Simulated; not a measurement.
# Pb/ZrS2/Y under bias, part 5 of 5

Aim: the current through Pb/ZrS2/Y at finite bias, with the potential solved under that bias. The lower electrode is Pb fcc(111), the upper one Y hcp(0001); the barrier is ZrS2 1T layers (two layers in the relaxed core). In the first transport cell, after relaxation, the nearest pair of electrode and barrier is Pb–S at 3.45 Å, at a slant, too long for a bond, at the lower face and Y–S at 2.66 Å, along the normal, at the upper one. A gap without bonds adds to the barrier. All share a net of side 3.557 Å, which strains the lower electrode by +0.0 %, the upper one by -2.8 % and the barrier by -3.1 %, against typed lattice constants near PBE's. The first steps treat the bulk electrodes alone.

PBE+D3(BJ) DFT, plane waves, PAW files (the session's first sound run).

So far, transmission at the Fermi level (a spin, zone mean): step 6 (T(E) of the junction) 0.114.

**7. A repeat with changed settings: output.current_voltage.temperature = 150.0**

This step: PBE DFT, plane waves, PAW files; current against voltage, self-consistent between two reservoirs; changed: output.current_voltage.temperature = 150.0.

System of this step: Pb/ZrS2/Y. The cell holds 26 atoms: 9 Pb, 4 S, 2 Zr and 11 Y. Its edges and angles: a = 3.557 Å, b = 3.557 Å, c = 79.068 Å, α = 90.0°, β = 90.0°, γ = 120.0°. Regions: left electrode, 9 atoms (9 Pb); barrier, 6 atoms (4 S and 2 Zr); right electrode, 11 atoms (11 Y). Vacuum lies along c.

It is meant to test how the leads' temperature enters. Where the input is shown as a difference, that is against the step before, not the twin.

Input file input.yaml:

```yaml
crystal:
  lattice:
    - [3.557, 0.0, 0.0]
    - [-1.7785, 3.0804523613, 0.0]
    - [0.0, 0.0, 79.0676572614]
  atoms:
    - { symbol: Pb, position: [0.33333333, 0.66666667, 0.0885317745] }
    - { symbol: Pb, position: [0.66666667, 0.33333333, 0.1241036032] }
    - { symbol: Pb, position: [0.0, 0.0, 0.1596754319] }
    - { symbol: Pb, position: [0.33333333, 0.66666667, 0.1952472606] }
    - { symbol: Pb, position: [0.66666667, 0.33333333, 0.2308190893] }
    - { symbol: Pb, position: [0.0, 0.0, 0.266390918] }
    - { symbol: Pb, position: [0.33333333, 0.66666667, 0.3019627467] }
    - { symbol: Pb, position: [0.66666667, 0.33333333, 0.3375345754] }
    - { symbol: Pb, position: [0.0, 0.0, 0.3731700161] }
    - { symbol: S, position: [0.33333333, 0.66666667, 0.408206553] }
    - { symbol: Zr, position: [0.0, 0.0, 0.4278065227] }
    - { symbol: S, position: [0.66666667, 0.33333333, 0.4465822751] }
    - { symbol: S, position: [0.33333333, 0.66666667, 0.4813074844] }
    - { symbol: Zr, position: [0.0, 0.0, 0.4999587792] }
    - { symbol: S, position: [0.66666667, 0.33333333, 0.5200387124] }
    - { symbol: "Y", position: [0.66666667, 0.33333333, 0.5536880434] }
    - { symbol: "Y", position: [0.33333333, 0.66666667, 0.5892487189] }
    - { symbol: "Y", position: [0.66666667, 0.33333333, 0.6250508863] }
    - { symbol: "Y", position: [0.33333333, 0.66666667, 0.6608530537] }
    - { symbol: "Y", position: [0.66666667, 0.33333333, 0.6966552211] }
    - { symbol: "Y", position: [0.33333333, 0.66666667, 0.7324573885] }
    - { symbol: "Y", position: [0.66666667, 0.33333333, 0.7682595559] }
    - { symbol: "Y", position: [0.33333333, 0.66666667, 0.8040617233] }
    - { symbol: "Y", position: [0.66666667, 0.33333333, 0.8398638907] }
    - { symbol: "Y", position: [0.33333333, 0.66666667, 0.8756660581] }
    - { symbol: "Y", position: [0.66666667, 0.33333333, 0.9114682255] }
kpoints:
  mp_grid: { grid: [12, 12, 1] }
scf:
  occupations: { method: fermi_dirac, width: 0.1 }
  max_iter: 150
hamiltonian:
  xc: pbe
output:
  current_voltage:
    bias: [0.3, 1.5, -0.3, -1.5]
    kmesh: [18, 18]
    leads: [[3, 4], [20, 22]]
    electrode_ends: [8, 15]
    temperature: 150.0
  write_potential: true
  write_density: true
  volumetric_format: npy
```

Launch:

```
dft run input.yaml --threads 4 --pin off --max-ram 16384MiB --backend cpu --events-out ev --progress --plain --runs-dir out
```

Numbers of over 12 decimals in the logs are rounded to 6 here.

Output:

```text
[...]
Crystal: 26 atoms, lattice volume = 866.358 Å³
Basis set: ecut = 420 eV, 16747 PW (Γ)
Bands: 177, of which v1, the nominal top of the filled ones, is band 148 counted from 1 (147 counted from 0)
Symmetry: 6 space group operations
[...]
k-points: 19 of 144 (time reversal used)
[...]
SCF iter   1: F=—  HF=-161479.712051 eV  |F-HF|=—  |Δ(HF+E_count)|=         —  Δρ=1.50e-2  dr2=1.47e3  ethr=1.77e-3  ⟨swp⟩=7.8  Hψ=13778  notcnv=0
[...]
SCF iter  10: F=-161477.703572 eV  HF=-161477.703572 eV  |F-HF|=3.04e-8  |Δ(HF+E_count)|=  1.46e-10  Δρ=9.52e-7  dr2=5.47e-8  ethr=3.39e-11  ⟨swp⟩=8.0  Hψ=11610  notcnv=0
SCF 1 converged in 10 iterations: F = -161477.703572 eV  dr2 = 5.47e-8
[...]
bias +0 V, iteration  1: dr2 5.52e-2 eV, mean Fermi level 8.2601 eV
bias +0 V, iteration  2: dr2 1.41e-3 eV, mean Fermi level 8.2635 eV
bias +0 V, iteration  3: dr2 1.47e-4 eV, mean Fermi level 8.2637 eV
bias +0 V, iteration  4: dr2 1.81e-5 eV, mean Fermi level 8.2639 eV
bias +0 V, iteration  5: dr2 1.63e-6 eV, mean Fermi level 8.2640 eV
bias +0 V, iteration  6: dr2 2.02e-7 eV, mean Fermi level 8.2641 eV
bias +0 V, iteration  7: dr2 6.39e-8 eV, mean Fermi level 8.2642 eV
bias +0.3 V, iteration  1: dr2 1.32e2 eV, mean Fermi level 8.3474 eV
bias +0.3 V, iteration  2: dr2 1.25e1 eV, mean Fermi level 8.2987 eV
bias +0.3 V, iteration  3: dr2 2.65e-2 eV, mean Fermi level 8.2791 eV
bias +0.3 V, iteration  4: dr2 1.23e-3 eV, mean Fermi level 8.2781 eV
bias +0.3 V, iteration  5: dr2 7.26e-5 eV, mean Fermi level 8.2779 eV
bias +0.3 V, iteration  6: dr2 6.93e-6 eV, mean Fermi level 8.2779 eV
bias +0.3 V, iteration  7: dr2 9.27e-7 eV, mean Fermi level 8.2779 eV
bias +0.3 V, iteration  8: dr2 1.57e-7 eV, mean Fermi level 8.2779 eV
bias +0.3 V, iteration  9: dr2 3.90e-8 eV, mean Fermi level 8.2779 eV
bias +1.5 V, iteration  1: dr2 1.22e3 eV, mean Fermi level 8.5312 eV
bias +1.5 V, iteration  2: dr2 5.95e1 eV, mean Fermi level 8.3335 eV
bias +1.5 V, iteration  3: dr2 1.26e1 eV, mean Fermi level 8.3192 eV
bias +1.5 V, iteration  4: dr2 2.55e0 eV, mean Fermi level 8.3245 eV
bias +1.5 V, iteration  5: dr2 1.38e-2 eV, mean Fermi level 8.3281 eV
bias +1.5 V, iteration  6: dr2 1.93e-2 eV, mean Fermi level 8.3291 eV
bias +1.5 V, iteration  7: dr2 7.38e-3 eV, mean Fermi level 8.3299 eV
bias +1.5 V, iteration  8: dr2 8.93e-4 eV, mean Fermi level 8.3298 eV
bias +1.5 V, iteration  9: dr2 6.82e-5 eV, mean Fermi level 8.3299 eV
bias +1.5 V, iteration 10: dr2 2.82e-5 eV, mean Fermi level 8.3299 eV
bias +1.5 V, iteration 11: dr2 1.09e-6 eV, mean Fermi level 8.3299 eV
bias +1.5 V, iteration 12: dr2 1.82e-7 eV, mean Fermi level 8.3300 eV
bias +1.5 V, iteration 13: dr2 2.65e-8 eV, mean Fermi level 8.3300 eV
bias -0.3 V, iteration  1: dr2 1.40e0 eV, mean Fermi level 8.2513 eV
bias -0.3 V, iteration  2: dr2 6.50e-2 eV, mean Fermi level 8.2451 eV
bias -0.3 V, iteration  3: dr2 7.13e-3 eV, mean Fermi level 8.2443 eV
bias -0.3 V, iteration  4: dr2 4.75e-5 eV, mean Fermi level 8.2437 eV
bias -0.3 V, iteration  5: dr2 1.31e-5 eV, mean Fermi level 8.2437 eV
bias -0.3 V, iteration  6: dr2 1.36e-6 eV, mean Fermi level 8.2437 eV
bias -0.3 V, iteration  7: dr2 7.86e-8 eV, mean Fermi level 8.2437 eV
bias -1.5 V, iteration  1: dr2 9.47e2 eV, mean Fermi level 7.9407 eV
bias -1.5 V, iteration  2: dr2 3.57e1 eV, mean Fermi level 8.1057 eV
bias -1.5 V, iteration  3: dr2 9.37e-1 eV, mean Fermi level 8.1503 eV
bias -1.5 V, iteration  4: dr2 6.94e-1 eV, mean Fermi level 8.1550 eV
[...]
bias -1.5 V, iteration  8: dr2 6.87e-1 eV, mean Fermi level 8.1805 eV
bias -1.5 V, iteration  9: dr2 2.82e-2 eV, mean Fermi level 8.1894 eV
bias -1.5 V, iteration 10: dr2 2.73e-1 eV, mean Fermi level 8.1955 eV
bias -1.5 V, iteration 11: dr2 4.11e-2 eV, mean Fermi level 8.1883 eV
bias -1.5 V, iteration 12: dr2 1.03e-1 eV, mean Fermi level 8.1934 eV
bias -1.5 V, iteration 13: dr2 1.87e-2 eV, mean Fermi level 8.1917 eV
bias -1.5 V, iteration 14: dr2 6.87e-3 eV, mean Fermi level 8.1911 eV
bias -1.5 V, iteration 15: dr2 1.31e-3 eV, mean Fermi level 8.1906 eV
bias -1.5 V, iteration 16: dr2 8.33e-6 eV, mean Fermi level 8.1903 eV
bias -1.5 V, iteration 17: dr2 5.36e-6 eV, mean Fermi level 8.1902 eV
bias -1.5 V, iteration 18: dr2 1.30e-6 eV, mean Fermi level 8.1902 eV
bias -1.5 V, iteration 19: dr2 4.15e-8 eV, mean Fermi level 8.1902 eV
transmission: 211 of 2109 steps passed
transmission: 422 of 2109 steps passed
[...]
transmission: 2109 of 2109 steps passed
[...]
SCF converged after 10 iterations
Free energy (F): -161477.703572 eV
[...]
Internal energy: -161476.791039 eV  (E = F + TS)
E sigma→0 (E₀):  -161477.247305 eV
Entropy (-TS):   -0.912533 eV (-35.097 meV/atom)
Fermi energy:    8.260800 eV
[...]
--- Band table (eV; the first three rows and the last of 19) ---
  k-point 0: bands = [... 144 lower, 9.0689, 9.0689, 9.0921, 9.1637, 9.2741, 9.4321, 9.6044, 9.7988, ... 25 higher]
  k-point 1: bands = [... 144 lower, 9.0363, 9.1068, 9.1480, 9.2476, 9.3097, 9.4064, 9.5496, 9.6745, ... 25 higher]
  k-point 2: bands = [... 144 lower, 8.8411, 9.0405, 9.0582, 9.1289, 9.1561, 9.2039, 9.2435, 9.3715, ... 25 higher]
  k-point 18: bands = [... 144 lower, 7.7159, 7.7442, 7.7741, 7.7780, 7.7849, 7.8351, 7.8355, 7.8375, ... 25 higher]
--- Current–voltage curve ---
[...]
electrodes : end at 29.51 and 43.78 Å
  density    : 273 bands, filled at a thermal energy of 1.000e-1 eV; current at 150 K
[...]
-0.3    -2.8851e-6          -2.0417e-6           -2.8848e-6      1.5870e-11     -0.280          -3.70e-3           22.6   7
      -1.5    -1.2562e-6          -1.2800e-6           -1.2606e-6       1.7934e-9     -1.481          -4.25e-2           17.3   19
  At 0 V the conductance is 8.3312e-6 S, 7.6034e13 S/m².
[...]
```

Run time: 54 min. Hardware: 4 threads of Arm Neoverse V2, shared host; peak memory 6.9 GiB; 3.4 h of CPU time.

Numbers from this step:

```yaml
free_energy: -161477.7036 eV
fermi_energy: 8.261 eV
conductance_at_zero_bias: 7.60e13 S/m²
```

Checks by voltage:

```csv
bias (V),current density (ampere/m²),current on every other mesh point (ampere),drop across the junction (V),electrons moved,electrons in bound states,"misfit, lower lead (eV)","misfit, upper lead (eV)",iterations
-1.5,-1.15e13,-1.28e-6,-1.481,-0.0425,0.1199,0.01438,0.01731,19
-0.3,-2.63e13,-2.04e-6,-0.2797,-0.003704,1.13e-4,0.02259,0.01688,7
0,0,0,0,0,0,0.02074,0.0171,7
0.3,1.06e13,1.28e-6,0.2918,0.007355,4.35e-4,0.01896,0.01884,9
1.5,2.36e13,2.41e-6,1.475,0.04319,0.1945,0.01776,0.03998,13
```

Cell area 10.957 Å^2. Current through one cell against bias:

```csv
bias (V),current through one cell (μA)
-1.50,-1.26
-0.30,-2.89
0.00,0
0.30,1.16
1.50,2.59
```

Bias 0 V. Transmission and channels, zone mean against energy, zero at the mean Fermi level:

```csv
energy (eV),transmission,"channels, left","channels, right"
-0.129,0.0850,1.32,1.25
-0.116,0.0859,1.35,1.32
-0.103,0.0865,1.35,1.32
-0.090,0.0870,1.35,1.40
-0.078,0.0877,1.35,1.44
-0.065,0.0863,1.39,1.42
-0.052,0.0845,1.35,1.38
-0.039,0.0837,1.35,1.34
-0.026,0.102,1.39,1.34
-0.013,0.108,1.39,1.45
0.000,0.111,1.39,1.38
0.013,0.112,1.39,1.42
0.026,0.109,1.39,1.49
0.039,0.109,1.39,1.46
0.052,0.109,1.35,1.41
0.065,0.110,1.35,1.43
0.078,0.116,1.39,1.41
0.090,0.116,1.39,1.43
0.103,0.116,1.39,1.43
0.116,0.120,1.35,1.39
0.129,0.118,1.34,1.30
```

Bias 1.5 V. Table of transmission and channels, zone mean by energy, zero at the mean Fermi level:

```csv
energy (eV),transmission,"channels, left","channels, right"
-0.8531,0.0669,0.966,1.32
-0.8402,0.0633,0.985,1.32
-0.8014,0.0497,0.892,1.42
-0.7497,0.0377,0.929,1.45
-0.7109,0.0403,0.929,1.48
-0.6980,0.0402,0.966,1.46
-0.6463,0.0393,1.04,1.43
-0.5946,0.0311,1.04,1.43
-0.5558,0.0298,1.08,1.30
-0.5041,0.0276,1.02,1.04
-0.4524,0.0107,1.04,0.722
-0.4007,0.00834,1.13,0.519
-0.3490,0.00765,1.10,0.389
-0.2973,0.0121,1.08,0.537
-0.2456,0.0188,1.10,0.580
-0.1939,0.0134,1.13,0.494
-0.1551,0.0107,1.21,0.457
-0.1034,0.0126,1.24,0.457
-0.0517,0.0195,1.24,0.648
0.0000,0.0101,1.24,0.630
0.0517,0.00399,1.30,0.685
0.1034,0.00725,1.26,0.667
0.1551,0.00744,1.30,0.704
0.1939,0.00868,1.30,0.778
0.2456,0.0124,1.23,0.775
0.2973,0.0110,1.23,0.997
0.3490,0.0132,1.23,1.16
0.4007,0.0111,1.26,1.19
0.4524,0.0212,1.26,1.26
0.5041,0.0305,1.30,1.24
0.5429,0.0566,1.30,1.26
0.5558,0.0523,1.30,1.30
0.5946,0.0446,1.30,1.45
0.6204,0.0500,1.35,1.37
0.6463,0.0454,1.35,1.35
0.6722,0.0512,1.39,1.35
0.6980,0.0478,1.35,1.35
0.7109,0.0541,1.39,1.42
0.7497,0.0516,1.39,1.35
0.7885,0.0541,1.35,1.35
0.8014,0.0406,1.35,1.21
0.8402,0.0263,1.39,1.16
0.8531,0.0296,1.35,1.17
```

Bias -1.5 V. Table of transmission and channels, zone mean by energy, zero at the mean Fermi level:

```csv
energy (eV),transmission,"channels, left","channels, right"
-0.8531,0.00240,1.35,0.769
-0.8014,0.00372,1.39,0.806
-0.7497,0.00732,1.39,0.769
-0.7368,0.00760,1.39,0.843
-0.6980,0.00754,1.39,0.824
-0.6463,0.0191,1.39,0.806
-0.6334,0.0194,1.39,0.806
-0.5946,0.0132,1.34,0.806
-0.5558,0.0124,1.34,0.769
-0.5041,0.00897,1.30,0.833
-0.4524,0.00539,1.37,0.778
-0.4007,0.00992,1.34,0.722
-0.3619,0.0208,1.30,0.741
-0.3490,0.00587,1.34,0.741
-0.2973,0.00562,1.32,0.648
-0.2456,0.00312,1.35,0.593
-0.1939,0.00497,1.39,0.593
-0.1551,0.00200,1.39,0.509
-0.1034,0.00224,1.50,0.565
-0.0517,0.00130,1.58,0.664
0.0000,0.00331,1.56,0.664
0.0517,0.00134,1.52,0.515
0.1034,0.00213,1.56,0.515
0.1551,0.00259,1.56,0.472
0.1939,0.00406,1.60,0.509
0.2456,0.00454,1.63,0.528
0.2973,0.00578,1.56,0.694
0.3490,0.00721,1.60,0.769
0.4007,0.0103,1.69,0.861
0.4136,0.0112,1.69,0.861
0.4524,0.0147,1.58,0.861
0.5041,0.0165,1.63,0.972
0.5558,0.0226,1.65,1.18
0.5946,0.0314,1.65,1.21
0.6075,0.0369,1.69,1.29
0.6463,0.0288,1.69,1.32
0.6980,0.0331,1.76,1.38
0.7497,0.0415,1.73,1.45
0.7756,0.0502,1.73,1.48
0.8014,0.0590,1.80,1.41
0.8273,0.0640,1.80,1.41
0.8531,0.0589,1.84,1.39
```

Table of Hartree potential energy less that at 0 V, planar mean by z:

```csv
z (Å),0.3 V (eV),1.5 V (eV),-0.3 V (eV),-1.5 V (eV)
0,-0.00101,3.9e-4,-0.00261,5.4e-4
5,0.149,0.748,-0.149,-0.756
10,0.163,0.811,-0.170,-0.820
15,0.162,0.811,-0.166,-0.824
20,0.159,0.802,-0.157,-0.798
25,0.157,0.798,-0.155,-0.813
30,0.156,0.789,-0.154,-0.814
35,0.116,0.656,-0.0262,-0.594
40,-0.112,-0.624,0.0922,0.635
45,-0.132,-0.667,0.118,0.670
50,-0.133,-0.676,0.122,0.672
55,-0.132,-0.678,0.120,0.672
60,-0.135,-0.680,0.127,0.675
65,-0.137,-0.684,0.130,0.676
70,-0.137,-0.685,0.129,0.676
75,-0.124,-0.613,0.118,0.622
```

The zero-bias conductance is 7.6e13 S/m² against 7.4e13 S/m² in the twin: a change of +3 %.

**8. What came out**

```
conductance at zero bias  : 7.4e13 S/m²
current density at -1.5 V : -1.2e13 A/m²
current density at -0.3 V : -2.6e13 A/m²
current density at +0.3 V : 1.0e13 A/m²
current density at +1.5 V : 2.4e13 A/m²
```

In words: At 1.5 V the junction carries 2.4e13 A/m². Against the linear law (zero-bias conductance times bias) the currents are 0.10 (-1.5 V), 1.2 (-0.3 V), 0.48 (+0.3 V) and 0.21 (+1.5 V) times as large. At the Fermi level the layers of the barrier in the wide-window run (6 planes) hold from 0.12 to 0.91 states an eV and atom: none is empty there, through tails of the electrodes' states or through bands of its own. The forward current is 0.40 times the reverse one at ±0.3 V and 2.0 times the reverse one at ±1.5 V. Between -1.5 and -0.3 V the size of the current falls as the size of the bias grows: a negative differential resistance, if the mesh is fine enough to trust it. On every other mesh point the current differs by up to 27 %, and the leads' misfit reaches 40 meV; ratios near 1 within such errors aren't resolved. At -1.5 V and +1.5 V states bound at the junction, filled by the side they lie on, hold more charge than the bias moved, so the potential there rests on that rule. Between 93 and 99 % of the bias drops across the junction. No spin-orbit coupling, phonons, disorder or image charges enter; the interfaces are ordered, one cell wide and lattice-matched by strain. Semilocal gaps are too small, which can bring a band edge of the barrier nearer to the Fermi level than it is.

[Logs are printed without paths, hosts, clocks, repeated set-up lines and the standing remarks that a program may print on its own settings, such as how far it seeks lower states.]

[Hosts, paths, dates, database ids (printed as entryN), source tags and the programs' standing remarks are cut or masked in the printed files.]
